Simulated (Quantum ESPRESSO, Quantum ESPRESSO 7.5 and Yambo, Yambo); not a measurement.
**Excitons of P (buckled honeycomb monolayer) on ever denser meshes**

Aim: the absorption spectrum of P (buckled honeycomb monolayer) with electron-hole interaction, and what each part of the kernel does.

Main program and level: Quantum ESPRESSO 7.5 and Yambo 5.3.0; PBE and many-body steps on it, plane waves.

### Step 1. The structure

The cell holds 2 atoms: 2 P. Cell: a = 3.283 Å, b = 3.283 Å, c = 14.000 Å, α = 90.0°, β = 90.0°, γ = 120.0°. Vacuum lies along c.

The structure was relaxed with PBE. The runs that relaxed it are not among those shown.

### Step 2. Empty states on the mesh, 6×6×1 mesh, 66 bands

This step: Quantum ESPRESSO 7.5; DFT, PBE, plane waves, norm-conserving pseudopotentials.

The sums over transitions need many empty states on a uniform mesh; this step solves for them.

pw.in reads:

```
&control
  calculation = 'nscf'
  prefix = 'x'
  outdir = 'o'
  pseudo_dir = 'pseudo'
/
&system
  ibrav = 0
  nat = 2
  ntyp = 1
  ecutwfc = 36.0
  nbnd = 66
  force_symmorphic = .true.
/
&electrons
  conv_thr = 1e-9
  electron_maxstep = 80
  diago_full_acc = .true.
  diago_thr_init = 5e-6
/
ATOMIC_SPECIES
  P 30.974 P.upf
CELL_PARAMETERS angstrom
  3.2834300571 -0.0000000003 0.0000000000
  -1.6417150283 2.8435338411 0.0000000000
  0.0000000000 0.0000000000 14.0000000000
ATOMIC_POSITIONS crystal
  P 0.3333333333 0.6666666667 0.4556487222
  P 0.6666666667 0.3333333333 0.5443512778
K_POINTS automatic
  6 6 1 0 0 0
```

Launch:

```bash
> OMP_NUM_THREADS=1 mpirun -n 8 pw.x -nk 4 -in pw.in > pw.out
```

Log:

```text
Program PWSCF v.7.5 starts

     This program is part of the open-source Quantum ESPRESSO suite
     for quantum simulation of materials; please cite
         "P. Giannozzi et al., J. Phys.:Condens. Matter 21 395502 (2009);
         "P. Giannozzi et al., J. Phys.:Condens. Matter 29 465901 (2017);
         "P. Giannozzi et al., J. Chem. Phys. 152 154105 (2020);
     in publications or presentations arising from this work. More details at

     Atomic positions and unit cell read from directory:
     o/x.save/

     Message from routine setup:
[...]
30.9257  31.1626

          k = 0.0000 0.3849 0.0000 (  3216 PWs)   bands (ev):

[...]
25.9588  26.3369  27.7226  27.8629  28.0038  29.3682  29.3710  29.6250
    30.0734  30.3086  30.6219  31.2497  31.3255  31.6301  31.7566  32.2553
    32.5297  32.7887

          k =-0.0000-0.5774 0.0000 (  3244 PWs)   bands (ev):

     [... further k-points ...]

     highest occupied, lowest unoccupied level (ev):    -2.5433   -0.6133

     XML data file, pseudopotentials, collected wavefunctions

=------------------------------------------------------------------------------=
   JOB DONE.
=------------------------------------------------------------------------------=
```

Wall time 2.6 s (8 MPI ranks of Arm Neoverse V2, shared host); peak memory 0.42 GiB; 20 s of CPU time.

This step gave:

```yaml
gap: 1.930 eV
k_of_the_valence_top: 0.1667, 0.1667, 0
k_of_the_conduction_bottom: 0, 0.3333, 0
least_direct_gap: 2.197 eV
k_points_computed: 7
lowest_point_of_the_top_converged_band_above_the_valence_top: 32.88 eV
```

On this mesh the gap is 1.930 eV.

The density comes from a self-consistent run that is not shown.

### Step 3. Conversion and set-up

This step: Yambo 5.3.0; conversion and set-up on PBE, plane waves, norm-conserving pseudopotentials.

The states are converted to the many-body program's format and the q mesh is built.

Launch:

```bash
> (cd o/x.save; p2y > p2y.log; mv SAVE ../..); yambo > setup.log
```

Log:

```text
 Yambo, version 5.3.0

 [02] CORE Variables Setup
 =========================

  [02.01] Unit cells
  ==================

  Cell kind             :  HCP
  Atoms in the cell     :  P
  number of P  atoms    :  2

  List of atomic masses
  Mass of P     :  30.97400

  List of atomic coordinates    : [cc]
  P1       :  0.47153E-11   3.5823       12.055      order 1
  P2       :   3.10239   1.79117  14.40145  order 2

  Alat factors          :   6.20478   5.37350  26.45617 [a.u.]
  Direct lattice volume :  882.0858 [a.u.]
  Direct lattice vectors:  A[ 1 ]  A[ 2 ]  A[ 3 ]
[...]
BZ  Q-points                                      :   36

 K/Q-points units:
 rlu = crystal or reduced units; cc = cartesian coordinates; iku = interal k-units

 Q [1]          [rlu]:  0.000000  0.000000  0.000000
 Q [2]          [rlu]:  0.11812E-17  0.16667       0.0000
 Q [3]          [rlu]:  0.23623E-17  0.33333       0.0000
 Q [4]          [rlu]: -0.35435E-17 -0.50000       0.0000
 Q [5]          [rlu]:  0.166667  0.166667  0.000000
 Q [6]          [rlu]:  0.166667  0.333333  0.000000
 Q [7]          [rlu]:  0.333333  0.333333  0.000000

  [03.01] X indexes
  =================

   [03.01.01] Sigma indexes
   ========================

 [06] Game Over & Game summary
```

### Step 4. Screening and self-energy, 6×6×1 mesh, 66 bands, screening to 108.8 eV

G0W0 replaces the xc potential by the self-energy, built once from these orbitals. Only a window of levels is corrected, while the sums run over the empty bands that the input names.

This step: G0W0 on PBE, plane waves, norm-conserving pseudopotentials.

gw1.in reads:

```
HF_and_locXC
gw0
dyson
ppa
em1d
rim_cut
rim_w
RandQpts= 3000000
RandGvec= 100 RL
CUTGeo= "slab z"
RandGvecW= 9 RL
EXXRLvcs= 36 Ry
VXCRLvcs= 144 Ry
Chimod= "HARTREE"
% BndsRnXp
 1 | 66 |
%
NGsBlkXp= 8 Ry
% LongDrXp
 1 | 1 | 0 |
%
% GbndRnge
 1 | 66 |
%
DysSolver= "n"
ExtendOut
PPAPntXp= 27.21138 eV
% QPkrange
 5 | 5 | 4 | 7 |
 3 | 3 | 4 | 7 |
 1 | 1 | 4 | 7 |
%
```

Launch:

```bash
> OMP_NUM_THREADS=2 mpirun -n 4 yambo -F gw1.in -J gw1 -C gw1 > gw1.log
```

Log:

```text
 Yambo, version 5.3.0

 [02] CORE Variables Setup
 =========================

  [... cell, symmetries and grids as in the set-up ...]

  [02.05] Energies & Occupations
  ==============================

  [X] === General ===
  [X] Electronic Temperature                        :  0.000000  0.000000 [eV K]
  [X] Bosonic    Temperature                        :  0.000000  0.000000 [eV K]
  [X] Finite Temperature mode                       : no
  [X] El. density                                   :  0.76504E+23 [cm-3]
[...]
QP @ state[ 2 ] b range                          :   4   7
  QP @ state[ 3 ] K range                          :   5   5
  QP @ state[ 3 ] b range                          :   4   7
  GF energies kind                                 : Perdew, Burke & Ernzerhof(X)+Perdew, Burke & Ernzerhof(C)
  GF WF`s kind                                     : Perdew, Burke & Ernzerhof(X)+Perdew, Burke & Ernzerhof(C)
  Xs energies kind                                 : Perdew, Burke & Ernzerhof(X)+Perdew, Burke & Ernzerhof(C)
  Xs WF`s kind                                     : Perdew, Burke & Ernzerhof(X)+Perdew, Burke & Ernzerhof(C)

 [14] Game Over & Game summary
```

This step gave:

```yaml
g0w0_gap_on_the_points_computed: 3.320 eV
starting_gap_on_the_mesh: 1.930 eV
k_of_the_valence_top: 0, 0, 0
k_of_the_conduction_bottom: 0, 0.3333, 0
least_direct_g0w0_gap_on_the_computed_points: 3.700 eV
```

The gap on the mesh goes from 1.93 eV to 3.32 eV, a correction of +1.39 eV.

The gap opens by 1.390 eV; the next steps shift the empty bands rigidly by 1.503 eV, the correction at the start's least direct gap.

### Step 5. Empty states on the mesh, 6×6×1 mesh, 20 bands

This step: Quantum ESPRESSO 7.5; DFT, PBE, plane waves, norm-conserving pseudopotentials.

pw.in, as its differences from that of step 2:

```diff
@@ -11,3 +11,3 @@
   ecutwfc = 36.0
-  nbnd = 66
+  nbnd = 20
   force_symmorphic = .true.
```

Launch:

```bash
> OMP_NUM_THREADS=1 mpirun -n 8 pw.x -nk 4 -in pw.in > pw.out
```

Log:

```text
[banner, memory and clock lines left out]
Program PWSCF v.7.5 starts

     Atomic positions and unit cell read from directory:
     o/x.save/

     Message from routine setup:
     using ibrav=0 with symmetry is DISCOURAGED, use correct ibrav instead

     bravais-lattice index     =            0
     lattice parameter (alat)  =       6.2048  a.u.
     unit-cell volume          =     882.0858 (a.u.)^3
     number of atoms/cell      =            2
     number of atomic types    =            1
     number of electrons       =        10.00
[...]
-16.1920  -8.6878  -5.1346  -3.4545  -2.7070   0.3593   2.2941   3.0494
     3.4254   3.7952   5.1805   6.1503   6.4414   7.0608   7.7217   9.8985
    10.7304  10.8032  10.9726  12.2448

          k = 0.0000 0.3849 0.0000 (  3216 PWs)   bands (ev):

   -14.9128  -9.5746  -6.5723  -4.4445  -2.8100  -0.6133   1.5767   2.8508
     4.7139   4.9165   5.6686   7.4008   8.0777   8.6223   8.8955   9.7215
    10.7132  11.1475  11.4292  11.9626

          k =-0.0000-0.5774 0.0000 (  3244 PWs)   bands (ev):

     [... further k-points ...]

     highest occupied, lowest unoccupied level (ev):    -2.5433   -0.6133

     XML data file, pseudopotentials, collected wavefunctions
```

Wall time 1.2 s (8 MPI ranks); peak memory 0.05 GiB.

This step gave:

```yaml
gap: 1.930 eV
k_of_the_valence_top: 0.1667, 0.1667, 0
k_of_the_conduction_bottom: 0, 0.3333, 0
least_direct_gap: 2.197 eV
k_points_computed: 7
lowest_point_of_the_top_converged_band_above_the_valence_top: 14.08 eV
```

On this mesh the gap is 1.930 eV.

### Step 6. Conversion and set-up

This step: Yambo 5.3.0; conversion and set-up on PBE, plane waves, norm-conserving pseudopotentials.

Launch:

```bash
> (cd o/x.save; p2y > p2y.log; mv SAVE ../..); yambo > setup.log
```

Log:

```text
 Yambo, version 5.3.0

 [02] CORE Variables Setup
 =========================

  [02.01] Unit cells
  ==================

  Cell kind             :  HCP
  Atoms in the cell     :  P
  number of P  atoms    :  2

  List of atomic masses
  Mass of P     :  30.97400

  List of atomic coordinates    : [cc]
  P1       :  0.47153E-11   3.5823       12.055      order 1
  P2       :   3.10239   1.79117  14.40145  order 2

  Alat factors          :   6.20478   5.37350  26.45617 [a.u.]
  Direct lattice volume :  882.0858 [a.u.]
  Direct lattice vectors:  A[ 1 ]  A[ 2 ]  A[ 3 ]
[...]
BZ  Q-points                                      :   36

 K/Q-points units:
 rlu = crystal or reduced units; cc = cartesian coordinates; iku = interal k-units

 Q [1]          [rlu]:  0.000000  0.000000  0.000000
 Q [2]          [rlu]:  0.11812E-17  0.16667       0.0000
 Q [3]          [rlu]:  0.23623E-17  0.33333       0.0000
 Q [4]          [rlu]: -0.35435E-17 -0.50000       0.0000
 Q [5]          [rlu]:  0.166667  0.166667  0.000000
 Q [6]          [rlu]:  0.166667  0.333333  0.000000
 Q [7]          [rlu]:  0.333333  0.333333  0.000000

  [03.01] X indexes
  =================

   [03.01.01] Sigma indexes
   ========================

 [06] Game Over & Game summary
```

(Part 1 of 5 ends here.)

[Paths, hosts, dates, memory and timing lines, banners, echoed tables and standing remarks are left out of the program output.]

[Logs are printed without paths, hosts, clocks, repeated set-up lines and the standing remarks that a program may print on its own settings, such as how far it seeks lower states.]

[Runs of the session that timed out or met a known fault of the program may be left out.]

[Hosts, paths, dates, database ids (printed as entryN), source tags and the programs' standing remarks are cut or masked in the printed files.]
